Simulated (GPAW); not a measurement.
# Calculated records

```
! title: Work function of CO/Cu(110) at several levels
! method: GPAW, PAW setups; slab in vacuum (and 2 further levels or steps)
! program: GPAW 26.7.0
! settings of one run: mode pw, cutoff 500 eV, PBE, k mesh (9, 12), fermi-dirac smearing, smearing width 0.1 eV, nbands 160, dipole on, probe 5.8 Å
! cost: 10 runs, 2.6 h in all on 1 thread of Arm Neoverse V1, shared host (the runs of this entry)
! notes: This run has no spin polarisation, although Cu can carry a moment. The in-plane lattice was kept as typed, which isn’t the functional’s own and leaves some strain; spin-orbit coupling and temperature are left out.
! work function, upper and lower face: 5.920 and 4.397 eV
! dipole along the normal: -0.0778 e Å
CELL_PARAMETERS angstrom
3.61000 0.00000 0.00000
0.00000 2.55266 0.00000
0.00000 0.00000 23.29893
ATOMIC_POSITIONS crystal
Cu 0.00000 0.00000 0.34336
Cu 0.50000 0.50000 0.39814
Cu 0.00000 0.00000 0.45292
Cu 0.50000 0.50000 0.50690
Cu 0.00000 0.00000 0.56563
C 0.50000 0.00000 0.61607
O 0.50000 0.00000 0.66616
```

[Logs are printed without paths, hosts, clocks, repeated set-up lines and the standing remarks that a program may print on its own settings, such as how far it seeks lower states.]

[Hosts, paths, dates, database ids (printed as entryN), source tags and the programs' standing remarks are cut or masked in the printed files.]
